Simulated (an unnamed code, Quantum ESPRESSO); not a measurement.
# Cu(111), 3 layers, 2×2 cell, Se on a fcc site: simulated STM images, part 2 of 2

What would a tunnelling microscope show on Cu(111), 3 layers, 2×2 cell, Se on a fcc site at either bias?

Quantum ESPRESSO 7.5; plane-wave DFT, PBEsol, GBRV ultrasoft pseudopotentials; geometry and cross-check by the unnamed code with PAW datasets.

So far. Step 2 (Geometry from the unnamed code): The relaxation lowers the energy by 20 meV an atom. Held were the atoms numbered 1, 2, 3 and 4; the forces quoted are those on the free ones. Step 4 (Potential by pp.x): The vacuum slopes by 19 meV/Å, alike on both sides: the field of the images of an uncorrected polar slab, so these levels are no clean work functions.

**9. The same in the unnamed code**

As a check, the same structure is run in the unnamed code.

Level of this step: plane-wave DFT, PBE, unnamed-code PAW (unnamed code).

File input.yaml:

```yaml
crystal:
  lattice:
    - [5.1053109602, 0.0, 0.0]
    - [2.5526554801, 4.4213289857, 0.0]
    - [0.0, 0.0, 21.1684689435]
  atoms:
    - { symbol: Cu, position: [0.1666666667, 0.1666666667, 0.3543005411] }
    - { symbol: Cu, position: [0.1666666667, 0.6666666667, 0.3543005411] }
    - { symbol: Cu, position: [0.6666666667, 0.1666666667, 0.3543005411] }
    - { symbol: Cu, position: [0.6666666667, 0.6666666667, 0.3543005411] }
    - { symbol: Cu, position: [0.3333734782, 0.3333734782, 0.452822516] }
    - { symbol: Cu, position: [0.3333734782, 0.8332530435, 0.452822516] }
    - { symbol: Cu, position: [0.8332530435, 0.3333734782, 0.452822516] }
    - { symbol: Cu, position: [0.8333333333, 0.8333333333, 0.4543878663] }
    - { symbol: Cu, position: [-0.0045564377, -0.0045564377, 0.5523846825] }
    - { symbol: Cu, position: [-0.0045564377, 0.5091128755, 0.5523846825] }
    - { symbol: Cu, position: [0.5091128755, -0.0045564377, 0.5523846825] }
    - { symbol: Cu, position: [0.5, 0.5, 0.5509585842] }
    - { symbol: Se, position: [0.1666666667, 0.1666666667, 0.6371139025] }
kpoints:
  mp_grid: { grid: [12, 12, 1] }
hamiltonian:
  xc: pbe
scf:
  occupations: { method: fermi_dirac, width: 0.05 }
  convergence: { dr2_threshold: 1.0e-08 }
output:
  band_densities:
    - { e_range: [-0.5, 0.0] }
    - { e_range: [0.0, 0.5] }
    - { e_range: [-1.5, 0.0] }
  write_potential: true
  write_density: true
  volumetric_format: npy
```

Command:

```console
> dft run input.yaml --threads 8 --pin off --max-ram 16384MiB --backend cpu --events-out ev --progress --plain --runs-dir out
```

Wall time 28 s (8 threads of Arm Neoverse V2, shared host); peak memory 3.3 GiB; 3.7 min of CPU time.

Read from the output:

| Item | Value |
| --- | --- |
| free energy | -84968.7339 eV |
| energy at zero smearing | -84968.7107 eV |
| smearing term TS | 0.04636 eV |
| Fermi energy | 2.177 eV |
| corrugation, -0.5 to 0 eV, current set at 3.5 Å | 0.7687 Å |
| decay constant κ of the states from -0.5 to 0 eV (the density falls as exp(−2κz)) | 1.307 Å⁻¹ |
| apparent barrier height (κ/0.512)², -0.5 to 0 eV | 6.511 eV |
| corrugation, 0 to 0.5 eV, current set at 3.5 Å | 0.8262 Å |
| decay constant κ of the states from 0 to 0.5 eV (the density falls as exp(−2κz)) | 1.251 Å⁻¹ |
| apparent barrier height (κ/0.512)², 0 to 0.5 eV | 5.965 eV |
| corrugation, -1.5 to 0 eV, current set at 2.5 Å | 1.235 Å |
| corrugation, -1.5 to 0 eV, current set at 3.5 Å | 0.7186 Å |
| decay constant κ of the states from -1.5 to 0 eV (the density falls as exp(−2κz)) | 1.350 Å⁻¹ |
| apparent barrier height (κ/0.512)², -1.5 to 0 eV | 6.942 eV |

Tip height over the top atom over a1 and a2. Window -0.5 to 0 eV about the Fermi level; constant current, set by the mean density at 3.5 Å.

Values in Å, 12 rows by 16 columns, each cell a mean:
```
3.49 3.58 3.65 3.69 3.71 3.70 3.66 3.61 3.52 3.41 3.30 3.19 3.13 3.16 3.26 3.38
3.33 3.42 3.50 3.56 3.59 3.60 3.58 3.54 3.47 3.39 3.29 3.19 3.11 3.09 3.13 3.22
3.20 3.27 3.34 3.39 3.44 3.46 3.46 3.43 3.39 3.33 3.26 3.19 3.14 3.10 3.11 3.14
3.21 3.22 3.23 3.25 3.27 3.29 3.30 3.29 3.28 3.25 3.23 3.21 3.21 3.20 3.20 3.21
3.35 3.32 3.28 3.24 3.20 3.17 3.16 3.15 3.16 3.18 3.21 3.25 3.29 3.33 3.35 3.36
3.51 3.48 3.44 3.37 3.29 3.20 3.13 3.08 3.08 3.13 3.20 3.29 3.37 3.44 3.48 3.51
3.64 3.63 3.60 3.54 3.45 3.35 3.24 3.14 3.09 3.11 3.20 3.31 3.42 3.51 3.58 3.62
3.73 3.74 3.72 3.68 3.61 3.51 3.40 3.28 3.17 3.14 3.20 3.31 3.44 3.55 3.63 3.69
3.77 3.80 3.80 3.77 3.72 3.64 3.54 3.42 3.29 3.21 3.21 3.29 3.42 3.54 3.64 3.72
3.77 3.81 3.83 3.82 3.78 3.72 3.64 3.53 3.40 3.29 3.23 3.26 3.37 3.49 3.60 3.70
3.72 3.78 3.81 3.82 3.80 3.76 3.69 3.60 3.48 3.36 3.26 3.22 3.29 3.40 3.52 3.63
3.63 3.70 3.75 3.78 3.78 3.75 3.70 3.63 3.52 3.40 3.28 3.20 3.20 3.28 3.40 3.52
```
Columns: a1 from 0 to 0.972; rows upwards: a2 from 0 to 0.972.

Tip height over the top atom over a1 and a2. Window 0 to 0.5 eV about the Fermi level; constant current, set by the mean density at 3.5 Å.

Values in Å, 12 rows by 16 columns, each cell a mean:
```
3.50 3.59 3.65 3.70 3.71 3.70 3.67 3.61 3.52 3.42 3.30 3.18 3.12 3.16 3.26 3.38
3.33 3.42 3.50 3.56 3.59 3.60 3.59 3.55 3.48 3.39 3.29 3.18 3.10 3.08 3.12 3.22
3.19 3.26 3.33 3.39 3.43 3.45 3.45 3.43 3.39 3.33 3.26 3.19 3.13 3.09 3.10 3.13
3.20 3.21 3.22 3.24 3.26 3.28 3.28 3.28 3.26 3.24 3.22 3.20 3.20 3.20 3.20 3.20
3.35 3.32 3.28 3.23 3.18 3.15 3.13 3.12 3.13 3.15 3.19 3.24 3.29 3.33 3.35 3.36
3.51 3.49 3.44 3.37 3.28 3.18 3.09 3.04 3.03 3.09 3.18 3.28 3.37 3.44 3.49 3.51
3.65 3.64 3.60 3.54 3.45 3.34 3.22 3.11 3.04 3.07 3.18 3.30 3.42 3.52 3.58 3.63
3.73 3.74 3.73 3.68 3.61 3.51 3.39 3.26 3.15 3.11 3.18 3.30 3.44 3.55 3.64 3.70
3.78 3.80 3.80 3.78 3.72 3.65 3.54 3.42 3.28 3.19 3.19 3.28 3.42 3.54 3.65 3.72
3.78 3.82 3.83 3.83 3.79 3.73 3.64 3.54 3.40 3.28 3.21 3.25 3.36 3.49 3.61 3.70
3.73 3.79 3.82 3.83 3.81 3.77 3.70 3.61 3.49 3.36 3.25 3.21 3.28 3.40 3.53 3.64
3.63 3.71 3.76 3.79 3.79 3.76 3.71 3.63 3.53 3.41 3.28 3.19 3.19 3.28 3.41 3.53
```
Columns: a1 from 0 to 0.972; rows upwards: a2 from 0 to 0.972.

**10. Self-consistent run, with conv_thr = 1e-06, mixing_mode = plain, mixing_beta = 0.1 and electron_maxstep = 100**

How much does a setting matter? One run is repeated with a change.

Level of this step: plane-wave DFT, PBEsol, GBRV ultrasoft pseudopotentials (Quantum ESPRESSO 7.5).

File scf.w0.in:

```
&control
  prefix = 'scf.w0'
  outdir = './out'
  pseudo_dir = './pseudo'
  calculation = 'scf'
  tprnfor = .true.
/
&system
  ibrav = 0
  nat = 13
  ntyp = 2
  ecutwfc = 40
  ecutrho = 200
  occupations = 'smearing'
  smearing = 'gaussian'
  degauss = 0.01
/
&electrons
  conv_thr = 1e-06
  mixing_beta = 0.1
  electron_maxstep = 100
  mixing_mode = 'plain'
/
ATOMIC_SPECIES
  Cu  63.5460  cu_pbesol_v1.2.uspp.F.UPF
  Se  78.9710  se_pbesol_v1.uspp.F.UPF
CELL_PARAMETERS angstrom
  5.10531096016979 0.00000000000000 0.00000000000000
  2.55265548008490 4.42132898572616 0.00000000000000
  0.00000000000000 0.00000000000000 21.16846894350000
ATOMIC_POSITIONS crystal
  Cu  0.166666666667 0.166666666667 0.354300541100
  Cu  0.166666666667 0.666666666667 0.354300541100
  Cu  0.666666666667 0.166666666667 0.354300541100
  Cu  0.666666666667 0.666666666667 0.354300541100
  Cu  0.333373478241 0.333373478241 0.452822515967
  Cu  0.333373478241 0.833253043518 0.452822515967
  Cu  0.833253043518 0.333373478241 0.452822515967
  Cu  0.833333333333 0.833333333333 0.454387866285
  Cu  -0.004556437725 -0.004556437725 0.552384682502
  Cu  -0.004556437725 0.509112875450 0.552384682502
  Cu  0.509112875450 -0.004556437725 0.552384682502
  Cu  0.500000000000 0.500000000000 0.550958584205
  Se  0.166666666667 0.166666666667 0.637113902486
K_POINTS automatic
  6 6 1 0 0 0
```

Command:

```console
> OMP_NUM_THREADS=1 mpirun -n 8 pw.x -nk 2 -in scf.w0.in > scf.w0.out
```

Beside the run it was changed from:

| quantity | this run | unchanged run | difference |
| --- | --- | --- | --- |
| free energy (eV) | -66466.30 | -66466.30 | 2.3e-6 |
| SCF iterations | 19 | 19 |  |

The free energy moves by +0.00018 meV an atom.

**11. Outcome**

```
corrugation, 0 to 0.5 eV, current set at 3.5 Å  : 0.97 Å
corrugation, -1.5 to 0 eV, current set at 2.5 Å : 1.26 Å
```

The largest range of heights, 1.26 Å, belongs to the window -1.5 to 0 eV. For filled states (-0.5 to 0 eV) the brightest point lies 0.1 Å, in the plane, from a top Se atom, and the map's contrast (largest over least) is 21. For empty states (0 to 0.5 eV) the brightest point lies 0.0 Å, in the plane, from a top Se atom, and the map's contrast (largest over least) is 21. Corrugations from the two codes differ by at most 0.15 Å; the cause was not traced. The unnamed code ran under PBE. The images are Tersoff-Hamann maps for an s-wave tip at heights below those of a real microscope, with no tip-induced band bending.

[Logs are printed without paths, hosts, clocks, repeated set-up lines and the standing remarks that a program may print on its own settings, such as how far it seeks lower states.]

[Hosts, paths, dates, database ids (printed as entryN), source tags and the programs' standing remarks are cut or masked in the printed files.]

[Maps of the electrostatic potential energy from the unnamed code leave out the sawtooth potential of an applied field or a dipole correction, so their vacuum need not be flat; planar profiles and work functions include it.]
